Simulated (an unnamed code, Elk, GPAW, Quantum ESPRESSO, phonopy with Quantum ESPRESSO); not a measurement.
# RePb3 (Pm-3m): zone-centre modes from displaced atoms

Is this structure of RePb3 (Pm-3m) stable at the zone centre?

Program: Quantum ESPRESSO 7.5. Level of theory: DFT LDA, scalar-relativistic, plane waves, JTH PAW pseudopotentials (first level). Results are calculated unless marked as measured.

The structure was built from a prototype and need not be the compound's stable phase.

## (1) The starting structure

Symmetry: Pm-3m, No. 221, cubic system. The conventional cell has a = 4.695 Å, b = 4.695 Å, c = 4.695 Å, α = 90.00°, β = 90.00°, γ = 90.00°. Re has 12 Pb at 3.32 Å nearest. Nearest to Pb lie 4 Re at 3.32 Å and 8 Pb at 3.32 Å. Farther neighbours are not listed.

As a file:

```cif
data_structure
_symmetry_space_group_name_H-M 'P 1'
_symmetry_Int_Tables_number 1
_cell_length_a 4.6949
_cell_length_b 4.6949
_cell_length_c 4.6949
_cell_angle_alpha 90.000
_cell_angle_beta 90.000
_cell_angle_gamma 90.000
_cell_volume 103.49
loop_
_atom_site_label
_atom_site_type_symbol
_atom_site_fract_x
_atom_site_fract_y
_atom_site_fract_z
_atom_site_occupancy
Re1 Re 0.00000 0.00000 0.00000 1
Pb2 Pb 0.00000 0.50000 0.50000 1
Pb3 Pb 0.50000 0.00000 0.50000 1
Pb4 Pb 0.50000 0.50000 0.00000 1
```

## (2) A first look

A cheap run with smearing and empty bands tells whether the crystal has a gap, which sets the smearing width and the k meshes later on.

This step: DFT LDA, scalar-relativistic, plane waves, PAW; PAW set soft_1 (unnamed code).

The input, input.yaml:

```yaml
crystal:
  lattice:
    - [4.69493948, 0.0, 0.0]
    - [0.0, 4.69493948, 0.0]
    - [0.0, 0.0, 4.69493948]
  atoms:
    - { symbol: Re, position: [0.0, 0.0, 0.0] }
    - { symbol: Pb, position: [0.0, 0.5, 0.5] }
    - { symbol: Pb, position: [0.5, 0.0, 0.5] }
    - { symbol: Pb, position: [0.5, 0.5, 0.0] }
kpoints:
  mp_grid: { grid: [4, 4, 4] }
hamiltonian:
  xc: lda
  pseudopotentials: { kind: paw, paw: { folder: soft_1 }, xc_functional: pbe }
scf:
  occupations: { method: gaussian, width: 0.1 }
output:
  forces: true
  stress: true
  eigenvalues: true
```

On the command line:

```console
dft run input.yaml --threads 2 --pin off --max-ram 5120MiB --backend cpu --events-out ev --progress --plain --runs-dir out
```

Numbers of over 12 decimals in the logs are rounded to 6 here.

The program printed:

```text
Engine: dft, x86_64-unknown-linux-gnu
Pseudopotentials: kind: paw
Pseudopotential: Re, paw, valence charge 15, recommended cutoff 420 eV (normal), soft_1/Re.paw
Pseudopotential: Pb, paw, valence charge 14, recommended cutoff 420 eV (normal), soft_1/Pb.paw
Functional definition: SPW92
  exchange = slater_x
  correlation = pw_c
Crystal: 4 atoms, lattice volume = 103.488 Å³
Basis set: ecut = 420 eV, 2007 PW (Γ)
Bands: 35, of which v1, the nominal top of the filled ones, is band 29 counted from 1 (28 counted from 0)
Symmetry: 48 space group operations
Space group: Pm-3m (ITA 221), of the structure as read, at distance tolerance 4.7e-5 Å
k-points: 10 of 64
Non-local potential: Re, projectors of the file, l = 0: 3, l = 1: 2, l = 2: 2, l = 3: 1
Non-local potential: Pb, projectors of the file, l = 0: 2, l = 1: 2, l = 2: 2, l = 3: 1
[...]
Σ components = -45416.003683   (vs F -45416.003683, Δ=0.00e0)
--- Forces (eV/Å), atoms counted from 1 ---
  atom   1  Re    -0.00000000     0.00000000     0.00000000
  atom   2  Pb     0.00000000     0.00000000     0.00000000
  atom   3  Pb     0.00000000    -0.00000000     0.00000000
  atom   4  Pb     0.00000000    -0.00000000     0.00000000
  max |Σ_I F_I| component: 4.90e-29 eV/Å
--- Stress (GPa, compression-positive) ---
       -7.143657       0.000000       0.000000
        0.000000      -7.143657       0.000000
        0.000000       0.000000      -7.143657
  P = ⅓ Tr σ = -7.1437 GPa (-71.437 kbar)
--- Band table (eV; the first three rows and the last of 10) ---
  k-point 0: bands = [... 25 lower, 12.4246, 12.4246, 12.4246, 12.7480, 12.7480, 12.7836, 15.5563, 15.5563, ... 2 higher]
  k-point 1: bands = [... 25 lower, 11.6271, 12.4213, 12.4531, 12.4531, 12.8135, 14.5610, 15.3045, 15.3045, ... 2 higher]
  k-point 2: bands = [... 25 lower, 11.1843, 12.4180, 12.8927, 12.9924, 12.9924, 14.0090, 14.0587, 14.0587, ... 2 higher]
  k-point 9: bands = [... 25 lower, 9.2997, 11.6006, 12.7941, 12.7941, 13.2133, 13.2133, 13.2133, 19.4652, ... 2 higher]
[key lines of the parts left out:]
SCF converged after 9 iterations
Free energy (F): -45416.003683 eV
Fermi energy:    12.770494 eV
```

It took 0.74 s on 2 threads of Intel Xeon 6975P-C (Granite Rapids), shared host; peak memory 0.41 GiB; 1.3 s of CPU time.

Worked out from the results:

| Property | Result |
| --- | --- |
| pressure | -7.144 GPa |
| volume per atom | 25.87 Å³ |
| gap on the k-mesh | 0 eV |

No gap opens on this mesh, so smearing is kept; the start stands at -7.1 GPa.

## (3) The level's own cell, Quantum ESPRESSO LDA

A level has its own equilibrium cell, which is sought here; levels that aren't relaxed below take the first one's cell. Plane waves with JTH PAW potentials: the basis doesn't move with the atoms and converges with the cutoff.

This step: DFT LDA, scalar-relativistic, plane waves, JTH PAW pseudopotentials (Quantum ESPRESSO 7.5).

The input, relax.py:

```python
import os
import numpy as np
from ase.io import read, write
from ase.calculators.espresso import Espresso, EspressoProfile
from ase.constraints import FixSymmetry
from ase.optimize import BFGS
from ase.filters import FrechetCellFilter

def calculator(label):
    return Espresso(profile=EspressoProfile(command='mpirun -n 2 pw.x -nk 2', pseudo_dir=os.path.abspath('pseudo')), directory=label,
                    pseudopotentials={'Re': 'Re.upf', 'Pb': 'Pb.upf'}, kpts=(10, 10, 10),
                    input_data=dict(ecutwfc=54.0, ecutrho=270.0, occupations='smearing', smearing='fd', degauss=0.00735, conv_thr=1e-10,
                                    mixing_beta=0.7, electron_maxstep=200, tprnfor=True, tstress=True))

atoms = read('POSCAR')
atoms.set_constraint(FixSymmetry(atoms, symprec=1e-3))
atoms.calc = calculator('relax')
opt = BFGS(FrechetCellFilter(atoms), trajectory='relax.traj')
if not opt.run(fmax=0.002, steps=80):
    raise RuntimeError('relaxation not converged')
print('cell', atoms.cell.cellpar().round(4), 'volume per atom', round(atoms.get_volume() / len(atoms), 4))
```

The input, POSCAR:

```
Re Pb
 1.0000000000000000
     4.6949394800000004    0.0000000000000000    0.0000000000000000
     0.0000000000000000    4.6949394800000004    0.0000000000000000
     0.0000000000000000    0.0000000000000000    4.6949394800000004
 Re  Pb 
   1   3
Direct
  0.0000000000000000  0.0000000000000000  0.0000000000000000
  0.0000000000000000  0.5000000000000000  0.5000000000000000
  0.5000000000000000  0.0000000000000000  0.5000000000000000
  0.5000000000000000  0.5000000000000000  0.0000000000000000
```

On the command line:

```console
python relax.py
```

The program printed:

```text
[clock times left out]
Step          Energy          fmax
BFGS:    0   -45182.460500        1.222672
BFGS:    1   -45182.517601        1.101700
BFGS:    2   -45182.706144        0.245543
BFGS:    3   -45182.721423        0.036046
BFGS:    4   -45182.720840        0.000424
cell [ 4.5207  4.5207  4.5207 90.     90.     90.    ] volume per atom 23.0974
```

Relaxation path:

| step | energy less that of the first step (eV) | volume (Å³) |
| --- | --- | --- |
| 1 | 0.0000 | 103.49 |
| 2 | -0.0571 | 102.14 |
| 3 | -0.2456 | 90.65 |
| 4 | -0.2609 | 92.65 |
| 5 | -0.2603 | 92.39 |

| conventional cell, symmetrised | before | after | change |
| --- | --- | --- | --- |
| a (Å) | 4.695 | 4.521 | -3.7 % |
| b (Å) | 4.695 | 4.521 | -3.7 % |
| c (Å) | 4.695 | 4.521 | -3.7 % |
| volume (Å³/atom) | 25.87 | 23.10 | -10.7 % |

The relaxed structure:

```
Re Pb
1.0
     4.52072    0.00000    0.00000
     0.00000    4.52072    0.00000
     0.00000    0.00000    4.52072
Re Pb
1 3
Cartesian
  0.0000 0.0000 0.0000
  0.0000 2.2604 2.2604
  2.2604 0.0000 2.2604
  2.2604 2.2604 0.0000
```

Numbers from this step:

```yaml
volume_per_atom: 23.10 Å³
```

The cutoff is raised for this step, since the stress converges more slowly than the forces and a low one would shrink the cell.

## (4) Forces on displaced atoms, Quantum ESPRESSO LDA (own cell)

At the zone centre all cells move alike, so single atoms of the unit cell are moved, by 0.01 Å along the few directions that symmetry leaves unlike.

The input, forces.py:

```python
import os
import numpy as np
from ase.io import read, write
from ase.calculators.espresso import Espresso, EspressoProfile
from glob import glob

def calculator(label):
    return Espresso(profile=EspressoProfile(command='mpirun -n 2 pw.x -nk 2', pseudo_dir=os.path.abspath('pseudo')), directory=label,
                    pseudopotentials={'Re': 'Re.upf', 'Pb': 'Pb.upf'}, kpts=(10, 10, 10),
                    input_data=dict(ecutwfc=40.0, ecutrho=200.0, occupations='smearing', smearing='fd', degauss=0.00735, conv_thr=1e-10,
                                    mixing_beta=0.7, electron_maxstep=200, tprnfor=True, tstress=False))

forces = []
for name in sorted(glob('POSCAR-*')):
    atoms = read(name, format='vasp')
    atoms.calc = calculator(name.replace('POSCAR', 'disp'))
    forces.append(atoms.get_forces())
    print(name, 'energy', round(atoms.get_potential_energy(), 6), 'eV  largest force', round(float(abs(forces[-1]).max()), 5), 'eV/A', flush=True)
np.save('forces.npy', np.array(forces))
```

The input, POSCAR:

```
Re Pb
 1.0000000000000000
     4.5207178999999984    0.0000000000000000    0.0000000000000000
     0.0000000000000000    4.5207178999999984    0.0000000000000000
     0.0000000000000000    0.0000000000000000    4.5207178999999984
 Re  Pb 
   1   3
Direct
  0.0000000000000000  0.0000000000000000  0.0000000000000000
  0.0000000000000000  0.5000000000000000  0.5000000000000000
  0.5000000000000000  0.0000000000000000  0.5000000000000000
  0.5000000000000000  0.5000000000000000  0.0000000000000000
```

The input, displace.py:

```python
import phonopy
from phonopy.interface.calculator import read_crystal_structure, write_supercells_with_displacements

cell, info = read_crystal_structure('POSCAR', interface_mode='vasp')
ph = phonopy.Phonopy(cell, supercell_matrix=[1, 1, 1], primitive_matrix='P')
ph.generate_displacements(distance=0.01)
write_supercells_with_displacements('vasp', ph.supercell, ph.supercells_with_displacements)
ph.save('phonopy_disp.yaml')
print(len(ph.supercells_with_displacements), 'displaced supercells of', len(ph.supercell), 'atoms')
```

On the command line:

```console
python displace.py
python forces.py
```

The program printed:

```text
POSCAR-001 energy -45182.635171 eV  largest force 0.01712 eV/A
POSCAR-002 energy -45182.634867 eV  largest force 0.0471 eV/A
```

The largest force components lie between 0.017 and 0.047 eV/Å. The forces are taken at 40 Ry, well under the cutoff of the relaxation, so they carry a larger basis error.

(Part 1 of 2 ends here.)

[Host names and launcher messages were left out of these logs when they were recorded.]

[Logs are printed without paths, hosts, clocks, repeated set-up lines and the standing remarks that a program may print on its own settings, such as how far it seeks lower states.]

[Hosts, paths, dates, database ids (printed as entryN), source tags and the programs' standing remarks are cut or masked in the printed files.]
